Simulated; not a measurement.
## The stack of 2H-WSSe under Hf2CS2 MXene, shifted by two thirds of the diagonal between two gates

Aim: screening and gap of the neutral stack of 2H-WSSe under Hf2CS2 MXene, shifted by two thirds of the diagonal between oppositely charged gates.

Main program and level: unnamed code; plane-wave DFT, PBE-D3(BJ), built-in PAW.

## 1. The starting structure

The cell holds 8 atoms: 1 Se, 1 W, 3 S, 2 Hf and 1 C. Its edges and angles: a = 3.269 Å, b = 3.269 Å, c = 56.625 Å, α = 90.0°, β = 90.0°, γ = 120.0°. Regions: layer 1: 2H-WSSe, 3 atoms (1 Se, 1 W and 1 S); layer 2: Hf2CS2 MXene, 5 atoms (2 S, 2 Hf and 1 C). Vacuum lies along c.

## 2. Relaxing the slab

The starting cell is a guess, so the in-plane lattice and the atoms are relaxed first, with the slab cut off from its images along the normal.

input.yaml reads:

```yaml
crystal:
  lattice:
    - [3.2695, 0.0, 0.0]
    - [-1.63475, 2.8314700577, 0.0]
    - [0.0, 0.0, 56.625111341]
  atoms:
    - { symbol: Se, position: [0.3333333333, 0.6666666667, 0.3867542064] }
    - { symbol: W, position: [0.0, 0.0, 0.4204975385] }
    - { symbol: S, position: [0.3333333333, 0.6666666667, 0.4504152346] }
    - { symbol: S, position: [0.0, 0.0, 0.5033952629] }
    - { symbol: Hf, position: [0.3333333333, 0.6666666667, 0.5354022196] }
    - { symbol: C, position: [0.6666666667, 0.3333333333, 0.5583205282] }
    - { symbol: Hf, position: [0.0, 0.0, 0.5812388368] }
    - { symbol: S, position: [0.3333333333, 0.6666666667, 0.6132457936] }
  periodic: [true, true, false]
kpoints:
  mp_grid: { grid: [12, 12, 1] }
hamiltonian:
  xc: pbe
  dispersion: d3bj
scf:
  occupations: { method: fermi_dirac, width: 0.05 }
  convergence: { dr2_threshold: 1.0e-09 }
relax:
  f_tol: 0.004
  max_steps: 90
  cell: {}
output:
  write_potential: true
  write_density: true
  volumetric_format: npy
```

The run is started by

```console
dft run input.yaml --threads 4 --pin off --max-ram 6144MiB --backend cpu --events-out ev --progress --plain --runs-dir out
```

Numbers of over 12 decimals in the logs are rounded to 6 here.

The log of the run:

```text
Warning: relax.cell: scf.convergence.dr2_threshold = 1e-9 eV is looser than the 1.53555076078e-10 eV advised for a relaxation that steers and ends on the stress (1e-10 eV for each atom of the cell: 8, times the square of relax.cell.stress_2d_tol = 0.05 N/m over 22.8 Å (the atoms' height at the walk's start and 5 Å past either face), 2.191e-2 GPa, over a crystal's default 0.05). What an SCF threshold leaves in a stress goes as its square root, and in the free energy as the threshold itself, and one threshold admits the most on a small cell: [figures from the program's tests cut] Set scf.convergence.dr2_threshold to 1.53555076078e-10 eV or tighter. [rest of the remark cut]
Engine: dft, aarch64-unknown-linux-gnu
Pseudopotentials: kind: paw
Pseudopotential: Se, paw, valence charge 16, recommended cutoff 420 eV (normal), Se.paw
Pseudopotential: W, paw, valence charge 14, recommended cutoff 420 eV (normal), W.paw
Pseudopotential: S, paw, valence charge 6, recommended cutoff 420 eV (normal), S.paw
Pseudopotential: Hf, paw, valence charge 26, recommended cutoff 420 eV (normal), Hf.paw
Pseudopotential: C, paw, valence charge 4, recommended cutoff 420 eV (normal), C.paw
Functional definition: PBE
  parameter kappa = 0.804
  parameter beta = 0.066725
  exchange = pbe_x(kappa = kappa, mu = beta*pi^2/3)
  correlation = pbe_c(beta = beta)
Crystal: 8 atoms, lattice volume = 524.206 Å³
Basis set: ecut = 420 eV, 10449 PW (Γ), exchange–correlation on 48×48×768 points (8 copies of the dense FFT grid, shifted against one another)
Bands: 63, of which v1, the nominal top of the filled ones, is band 52 counted from 1 (51 counted from 0)
Symmetry: 6 space group operations
Space group: P3m1 (ITA 156), of the structure as read, at distance tolerance 8.1e-5 Å
k-points: 19 of 144 (time reversal used)
Non-local potential: Se, projectors of the file, l = 0: 2, l = 1: 2, l = 2: 3, l = 3: 1
Non-local potential: W, projectors of the file, l = 0: 3, l = 1: 2, l = 2: 2, l = 3: 1
Non-local potential: S, projectors of the file, l = 0: 2, l = 1: 2, l = 2: 2
Non-local potential: Hf, projectors of the file, l = 0: 3, l = 1: 2, l = 2: 2, l = 3: 3
Non-local potential: C, projectors of the file, l = 0: 2, l = 1: 2, l = 2: 1
PAW form: soft (Blöchl's): semilocal exchange-correlation on the pseudo side does not see the compensation charge
PAW one-centre angular grid: Se, 590 points (default); XC on 64 Gauss nodes
PAW one-centre angular grid: W, 590 points (default); XC on 64 Gauss nodes
PAW one-centre angular grid: S, 110 points (default); XC on 64 Gauss nodes
PAW one-centre angular grid: Hf, 590 points (default); XC on 64 Gauss nodes
PAW one-centre angular grid: C, 110 points (default); XC on 64 Gauss nodes
Initial density: superposition of atomic densities (neutral atoms: chi_scale 0, normalization atom), corrected by the library's trained network
Initial wavefunctions: pseudopotential atomic-orbital guess
Functional: x = pbe(κ = 0.804, μ = 0.219515), c = pbe(β = 0.066725)
SCF iter   1: F=—  HF=-50263.394510 eV  |F-HF|=—  |Δ(HF+E_count)|=         —  Δρ=3.08e-3  dr2=7.36e-1  ethr=1.77e-3  ⟨swp⟩=12.2  Hψ=7214  notcnv=0  defer=21
preconditioner: auto → LDOS  [metal: Δε(μ)=0.034 eV  Ē_g=10.664 eV  σ=0.050 eV  W_gap=0.17  n_scr=36 (ndim 8)  ℏωp=13.6 eV  f_vac=0.712  D(μ)=2.19/eV (n_scr^D=14)  β→1.0]
SCF iter   2: F=—  HF=-50271.431449 eV  |F-HF|=—  |Δ(HF+E_count)|=    8.04e0  Δρ=3.89e-2  dr2=7.07e2  ethr=7.08e-4  ⟨swp⟩=7.3  Hψ=3642  notcnv=0  defer=38  recentre
SCF iter   3: F=—  HF=-50263.382576 eV  |F-HF|=—  |Δ(HF+E_count)|=    8.05e0  Δρ=2.42e-3  dr2=5.69e-1  ethr=7.08e-4  ⟨swp⟩=5.7  Hψ=3299  notcnv=0  defer=66
SCF iter   4: F=—  HF=-50263.369243 eV  |F-HF|=—  |Δ(HF+E_count)|=   1.33e-2  Δρ=1.45e-3  dr2=2.92e-1  ethr=5.47e-4  ⟨swp⟩=2.4  Hψ=1698  notcnv=0  defer=68
SCF iter   5: F=—  HF=-50263.367920 eV  |F-HF|=—  |Δ(HF+E_count)|=   1.32e-3  Δρ=1.07e-3  dr2=2.74e-1  ethr=2.80e-4  ⟨swp⟩=1.9  Hψ=1471  notcnv=0  defer=73
SCF iter   6: F=—  HF=-50263.364264 eV  |F-HF|=—  |Δ(HF+E_count)|=   3.66e-3  Δρ=7.88e-4  dr2=2.05e-1  ethr=2.63e-4  ⟨swp⟩=1.4  Hψ=1141  notcnv=0  defer=73
SCF iter   7: F=—  HF=-50263.357177 eV  |F-HF|=—  |Δ(HF+E_count)|=   7.09e-3  Δρ=5.41e-4  dr2=1.36e-1  ethr=1.97e-4  ⟨swp⟩=1.7  Hψ=1156  notcnv=0  defer=73
SCF iter   8: F=—  HF=-50263.352174 eV  |F-HF|=—  |Δ(HF+E_count)|=   5.00e-3  Δρ=4.60e-4  dr2=9.90e-2  ethr=1.31e-4  ⟨swp⟩=1.3  Hψ=1382  notcnv=0  defer=71
SCF iter   9: F=—  HF=-50263.347516 eV  |F-HF|=—  |Δ(HF+E_count)|=   4.66e-3  Δρ=3.13e-4  dr2=5.74e-2  ethr=9.52e-5  ⟨swp⟩=1.5  Hψ=1158  notcnv=0  defer=71
SCF iter  10: F=—  HF=-50263.345466 eV  |F-HF|=—  |Δ(HF+E_count)|=   2.05e-3  Δρ=2.85e-4  dr2=1.74e-2  ethr=5.52e-5  ⟨swp⟩=1.9  Hψ=1278  notcnv=0  defer=71
SCF iter  11: F=—  HF=-50263.351962 eV  |F-HF|=—  |Δ(HF+E_count)|=   6.50e-3  Δρ=1.17e-3  dr2=4.88e-1  ethr=1.67e-5  ⟨swp⟩=2.8  Hψ=1831  notcnv=0  defer=66  recentre
SCF iter  12: F=—  HF=-50263.347871 eV  |F-HF|=—  |Δ(HF+E_count)|=   4.09e-3  Δρ=3.51e-4  dr2=4.63e-2  ethr=1.67e-5  ⟨swp⟩=2.3  Hψ=1618  notcnv=0  defer=66
SCF iter  13: F=—  HF=-50263.347478 eV  |F-HF|=—  |Δ(HF+E_count)|=   3.92e-4  Δρ=3.27e-4  dr2=4.27e-2  ethr=1.67e-5  ⟨swp⟩=1.2  Hψ=1261  notcnv=0  defer=66
SCF iter  14: F=—  HF=-50263.345329 eV  |F-HF|=—  |Δ(HF+E_count)|=   2.15e-3  Δρ=2.04e-4  dr2=1.57e-2  ethr=1.67e-5  ⟨swp⟩=1.4  Hψ=1173  notcnv=0  defer=66
SCF iter  15: F=—  HF=-50263.344990 eV  |F-HF|=—  |Δ(HF+E_count)|=   3.39e-4  Δρ=1.43e-4  dr2=7.96e-3  ethr=1.51e-5  ⟨swp⟩=1.3  Hψ=1208  notcnv=0  defer=66
SCF iter  16: F=—  HF=-50263.344754 eV  |F-HF|=—  |Δ(HF+E_count)|=   2.36e-4  Δρ=4.74e-5  dr2=8.51e-4  ethr=7.66e-6  ⟨swp⟩=1.9  Hψ=1230  notcnv=0  defer=66
SCF iter  17: F=—  HF=-50263.344752 eV  |F-HF|=—  |Δ(HF+E_count)|=   2.75e-6  Δρ=2.03e-5  dr2=2.32e-5  ethr=8.18e-7  ⟨swp⟩=2.3  Hψ=1503  notcnv=0  defer=66
SCF iter  18: F=—  HF=-50263.344724 eV  |F-HF|=—  |Δ(HF+E_count)|=   2.73e-5  Δρ=1.87e-5  dr2=4.52e-6  ethr=2.24e-8  ⟨swp⟩=2.6  Hψ=1846  notcnv=0  defer=66
SCF iter  19: F=—  HF=-50263.344750 eV  |F-HF|=—  |Δ(HF+E_count)|=   2.57e-5  Δρ=3.22e-5  dr2=2.86e-4  ethr=4.35e-9  ⟨swp⟩=3.1  Hψ=2177  notcnv=0  defer=66  recentre
SCF iter  20: F=—  HF=-50263.344744 eV  |F-HF|=—  |Δ(HF+E_count)|=   5.44e-6  Δρ=2.85e-5  dr2=6.67e-5  ethr=4.35e-9  ⟨swp⟩=3.4  Hψ=2264  notcnv=0  defer=66
SCF iter  21: F=—  HF=-50263.344741 eV  |F-HF|=—  |Δ(HF+E_count)|=   3.19e-6  Δρ=7.58e-6  dr2=1.81e-5  ethr=4.35e-9  ⟨swp⟩=2.8  Hψ=2080  notcnv=0  defer=66
[...]
relax step   4: F+E_penalty+E_count = -50264.37214860 eV  Δ(F+E_penalty+E_count) = -1.217e-1 eV  max|allowed force component| = 1.085e-1 eV/Å  Δτ_max = 0.1925 Å  P = +0.348 N/m  Ω = 545.232 Å³  energy of the carried Pulay correction = -2.276e-3 eV  fix = [c, alpha, beta]  reactions: c +0.000 N/m  (11 SCF iters, accepted)
[...]
relax step   5: F+E_penalty+E_count = -50264.37272590 eV  Δ(F+E_penalty+E_count) = -5.773e-4 eV  max|allowed force component| = 1.216e-1 eV/Å  Δτ_max = 0.1950 Å  P = +0.129 N/m  Ω = 545.873 Å³  energy of the carried Pulay correction = -2.344e-3 eV  fix = [c, alpha, beta]  reactions: c +0.000 N/m  (11 SCF iters, accepted)
[...]
relax step   6: F+E_penalty+E_count = -50264.38016938 eV  Δ(F+E_penalty+E_count) = -7.443e-3 eV  max|allowed force component| = 4.473e-2 eV/Å  Δτ_max = 0.0742 Å  P = -0.010 N/m  Ω = 546.564 Å³  energy of the carried Pulay correction = -2.418e-3 eV  fix = [c, alpha, beta]  reactions: c -0.000 N/m  (11 SCF iters, accepted)
[...]
relax step   7: F+E_penalty+E_count = -50264.38036180 eV  Δ(F+E_penalty+E_count) = -1.924e-4 eV  max|allowed force component| = 7.617e-3 eV/Å  Δτ_max = 0.0095 Å  P = -0.011 N/m  Ω = 546.433 Å³  energy of the carried Pulay correction = -2.404e-3 eV  fix = [c, alpha, beta]  reactions: c -0.000 N/m  (9 SCF iters, accepted)
[...]
relax step   8: F+E_penalty+E_count = -50264.38037472 eV  Δ(F+E_penalty+E_count) = -1.292e-5 eV  max|allowed force component| = 1.027e-3 eV/Å  Δτ_max = 0.0022 Å  P = +0.002 N/m  Ω = 546.387 Å³  energy of the carried Pulay correction = -2.399e-3 eV  fix = [c, alpha, beta]  reactions: c +0.000 N/m  (8 SCF iters, accepted)
Initial wavefunctions: pseudopotential atomic-orbital guess (no wavefunctions were taken with the density)
iter 1 solved again at ethr=2.72e-7 eV; its pass at ethr=3.10e-3 eV (dr2=2.83e-4 eV) is discarded
SCF iter   1: F=—  HF=-50264.376679 eV  |F-HF|=—  |Δ(HF+E_count)|=         —  Δρ=1.93e-4  dr2=6.63e-6  ethr=2.72e-7  ⟨swp⟩=6.6  Hψ=13057  notcnv=0
preconditioner: auto → LDOS  [metal: Δε(μ)=0.063 eV  Ē_g=11.011 eV  σ=0.050 eV  W_gap=0.30  n_scr=36 (ndim 8)  ℏωp=13.3 eV  f_vac=0.729  D(μ)=0.91/eV (n_scr^D=8)  β→1.0]
SCF iter   2: F=—  HF=-50264.383161 eV  |F-HF|=—  |Δ(HF+E_count)|=   6.48e-3  Δρ=2.91e-5  dr2=5.79e-6  ethr=6.37e-9  ⟨swp⟩=4.7  Hψ=3631  notcnv=0
SCF iter   3: F=—  HF=-50264.383157 eV  |F-HF|=—  |Δ(HF+E_count)|=   4.23e-6  Δρ=1.57e-5  dr2=2.10e-6  ethr=5.57e-9  ⟨swp⟩=3.5  Hψ=2615  notcnv=0
SCF iter   4: F=—  HF=-50264.383156 eV  |F-HF|=—  |Δ(HF+E_count)|=   1.06e-6  Δρ=2.77e-6  dr2=1.62e-7  ethr=2.02e-9  ⟨swp⟩=2.9  Hψ=2699  notcnv=0
SCF iter   5: F=—  HF=-50264.383156 eV  |F-HF|=—  |Δ(HF+E_count)|=   1.38e-7  Δρ=2.75e-6  dr2=3.47e-7  ethr=1.55e-10  ⟨swp⟩=3.6  Hψ=2893  notcnv=0
SCF iter   6: F=—  HF=-50264.383156 eV  |F-HF|=—  |Δ(HF+E_count)|=   2.45e-7  Δρ=1.64e-6  dr2=9.14e-8  ethr=1.55e-10  ⟨swp⟩=2.7  Hψ=1661  notcnv=0
SCF iter   7: F=—  HF=-50264.383156 eV  |F-HF|=—  |Δ(HF+E_count)|=   1.66e-8  Δρ=5.57e-7  dr2=1.04e-8  ethr=8.78e-11  ⟨swp⟩=2.2  Hψ=1364  notcnv=0
SCF iter   8: F=-50264.383156 eV  HF=-50264.383156 eV  |F-HF|=5.26e-9  |Δ(HF+E_count)|=   2.87e-9  Δρ=1.39e-7  dr2=3.81e-10  ethr=1.00e-12  ⟨swp⟩=16.2  Hψ=12414  notcnv=0
SCF 9 converged in 8 iterations: F = -50264.383156 eV  dr2 = 3.81e-10
relax step   9: F+E_penalty+E_count = -50264.38315599 eV  Δ(F+E_penalty+E_count) = -2.781e-3 eV  max|allowed force component| = 1.005e-3 eV/Å  Δτ_max = 0.0000 Å  P = +0.031 N/m  Ω = 546.387 Å³  fix = [c, alpha, beta]  reactions: c +0.000 N/m  stress off target by 3.09e-2 N/m on what of the cell is left free  SCF on the basis re-selected at this cell (its energy is not comparable with the rows above)  (8 SCF iters)
basis re-selected at this cell: Δ(F+E_penalty+E_count) = -2.781e-3 eV, ΔP = +0.029 N/m vs the last step (what re-selecting the basis moved, of the pressure what is left beyond the Pulay correction that the steps carried, after the strain that the cell walked since its last selection, with what the two solves' SCF thresholds leave and, on support functions, any second-order correction that the steps lacked; it is no m [...]
WARN: The output density's exchange-correlation potential varies sharply where the density is thin. Do not read a vacuum level from v_tot or v_xc, or from such a field of the output density. On a cell that repeats whose density bears no net charge and no dipole along the vacuum's axis use v_es (v_loc + v_h of the components); under efield.dipole_correction with no amplitude use v_es + v_field, which holds any externa [...]
SCF converged after 8 iterations
Free energy (F): -50264.383156 eV
Harris-Foulkes:  -50264.383156 eV  (|F-HF|=5.26e-9)
Internal energy: -50264.375902 eV  (E = F + TS)
E sigma→0 (E₀):  -50264.379529 eV
Entropy (-TS):   -0.007254 eV (-0.907 meV/atom)
Fermi energy:    -5.415362 eV
--- Per-component energies (eV) ---
  E_band       = -2562.235490
  E_kinetic    = 1826.083833
  E_local      = -987841.046621  (includes V_loc(G=0)·N_el)
  E_nonlocal   = -2969.300752
  E_hartree    = 492349.656206
  E_xc         = -1312.907996
  E_vxc        = -1194.409266  (∫ρ·V_xc dr)
  E_paw        = -26229.638875  (= ΣΔE_a)
  E_vpaw       = 2917.120182  (= ΣTr[D̂ρ^β])
  E_aug_tail   = -0.000647  (compensation charges beyond the density's cutoff)
  E_ewald      = 473915.504398
  E_disp       = -2.725446  (pairwise vdW)
  E_smearing   = -0.007254  (= −TS)
  E_closure    = -0.000000  (closes the sum)
  Σ components = -50264.383156   (vs F -50264.383156, Δ=0.00e0)
--- Forces (eV/Å), atoms counted from 1 ---
  atom   1  Se    -0.00000000    -0.00000000     0.00036191
  atom   2  W      0.00000000     0.00000000    -0.00100555
  atom   3  S      0.00000000    -0.00000000     0.00004175
  atom   4  S      0.00000000     0.00000000     0.00006992
  atom   5  Hf    -0.00000000    -0.00000000     0.00100305
  atom   6  C      0.00000000     0.00000000     0.00015010
  atom   7  Hf     0.00000000     0.00000000    -0.00006663
  atom   8  S      0.00000000    -0.00000000    -0.00055647
  max |Σ_I F_I| component: 1.93e-6 eV/Å
--- 2D stress c σ (N/m, compression-positive) ---
        0.030899       0.000000      -0.000000
       -0.000000       0.030899      -0.000000
       -0.000000      -0.000000       0.000000
  P = ½ c Tr σ = 0.0309 N/m
--- Band table (eV; the first three rows and the last of 19) ---
  k-point 0: bands = [... 48 lower, -6.2821, -5.2862, -4.7711, -4.7711, -3.6164, -3.6164, -3.5998, -3.1688, ... 7 higher]
  k-point 1: bands = [... 48 lower, -6.0206, -5.5632, -5.3907, -5.1426, -3.8317, -3.3472, -3.2742, -3.2724, ... 7 higher]
  k-point 2: bands = [... 48 lower, -6.5125, -6.0801, -5.8433, -5.6461, -4.3792, -3.6656, -3.2797, -3.1789, ... 7 higher]
  k-point 18: bands = [... 48 lower, -7.6704, -7.6518, -7.5470, -5.9506, -4.5765, -2.7565, -2.3436, -2.3295, ... 7 higher]
  the weakly bound empty levels are not read free of the cell's end (no_gap_told)
--- Relaxed structure (8 steps of the walk, 8 accepted, 1 SCFs on fresh bases) ---
  F+E_penalty+E_count = -50264.38315599 eV   max|allowed force component| = 1.005e-3 eV/Å   (the final SCF, on the basis selected at the relaxed cell)
  cell:  # Å, volume = 546.3868 Å³
    - [3.337953, 5.066561716259567e-18, 0]
    - [-1.668977, 2.890752, 0]
    - [0, 0, 56.625111341]
  atoms:
    - { symbol: Se, position: [0.333333, 0.666667, 0.396462] }
    - { symbol: W, position: [-8.326672684688674e-17, 1.7636355338020478e-17, 0.426096] }
    - { symbol: S, position: [0.333333, 0.666667, 0.452455] }
    - { symbol: S, position: [-8.326672684688674e-17, 1.7636355338020475e-17, 0.503336] }
    - { symbol: Hf, position: [0.333333, 0.666667, 0.531553] }
    - { symbol: C, position: [0.666667, 0.333333, 0.554783] }
    - { symbol: Hf, position: [-8.326672684688674e-17, 1.7636355338020475e-17, 0.578211] }
    - { symbol: S, position: [0.333333, 0.666667, 0.606373] }
```

The job ended after 3.9 min (4 threads of Arm Neoverse V1, shared host; peak memory 1.3 GiB; 15 min of CPU time).

Step by step:

```tsv
step	energy less that of the first step (eV)	largest force component (eV/Å)	volume (Å³)
1	0.0000	2.7671	524.21
2	-0.8687	0.7714	525.32
3	-0.9057	1.0888	554.39
4	-1.0274	0.1085	545.23
5	-1.0280	0.1216	545.87
6	-1.0354	0.0447	546.56
7	-1.0356	0.0076	546.43
8	-1.0356	0.0010	546.39
9*	-1.0384	0.0010	546.39
```

Relaxation steps marked * repeat the geometry before them on a plane-wave basis chosen anew for their cell, so energy and pressure can jump there.

Forces are held to the 6 operations that the run works with; a distortion that breaks them can't arise in this run.

```tsv
cell as run	before	after	change
a (Å)	3.269	3.338	+2.1 %
b (Å)	3.269	3.338	+2.1 %
```

The atoms that moved most (Å, along periodic axes as changes of fractional coordinates times the final cell, across vacuum about the mean position):

```tsv
atom	dx	dy	dz	length
Se1	0.000	0.000	0.550	0.550
S8	0.000	0.000	-0.389	0.389
W2	0.000	0.000	0.317	0.317
Hf5	0.000	0.000	-0.218	0.218
C6	0.000	0.000	-0.200	0.200
Hf7	0.000	0.000	-0.171	0.171
S3	0.000	0.000	0.116	0.116
```

Final coordinates:

```cif
data_structure
_symmetry_space_group_name_H-M 'P 1'
_symmetry_Int_Tables_number 1
_cell_length_a 3.3380
_cell_length_b 3.3380
_cell_length_c 56.6251
_cell_angle_alpha 90.000
_cell_angle_beta 90.000
_cell_angle_gamma 120.000
_cell_volume 546.39
loop_
_atom_site_label
_atom_site_type_symbol
_atom_site_fract_x
_atom_site_fract_y
_atom_site_fract_z
_atom_site_occupancy
Se1 Se 0.33333 0.66667 0.39646 1
W2 W 0.00000 0.00000 0.42610 1
S3 S 0.33333 0.66667 0.45246 1
S4 S 0.00000 0.00000 0.50334 1
Hf5 Hf 0.33333 0.66667 0.53155 1
C6 C 0.66667 0.33333 0.55478 1
Hf7 Hf 0.00000 0.00000 0.57821 1
S8 S 0.33333 0.66667 0.60637 1
```

Numbers from this step:

| Quantity | Value |
| --- | --- |
| energy at zero smearing | -50264.3795 eV |

The lattice constant a goes from 3.269 to 3.338 Å.

(Part 1 of 3 ends here.)

[Logs are printed without paths, hosts, clocks, repeated set-up lines and the standing remarks that a program may print on its own settings, such as how far it seeks lower states.]

[Hosts, paths, dates, database ids (printed as entryN), source tags and the programs' standing remarks are cut or masked in the printed files.]

[Maps of the electrostatic potential energy from the program leave out the sawtooth potential of an applied field or a dipole correction, so their vacuum need not be flat; planar profiles and work functions include it.]
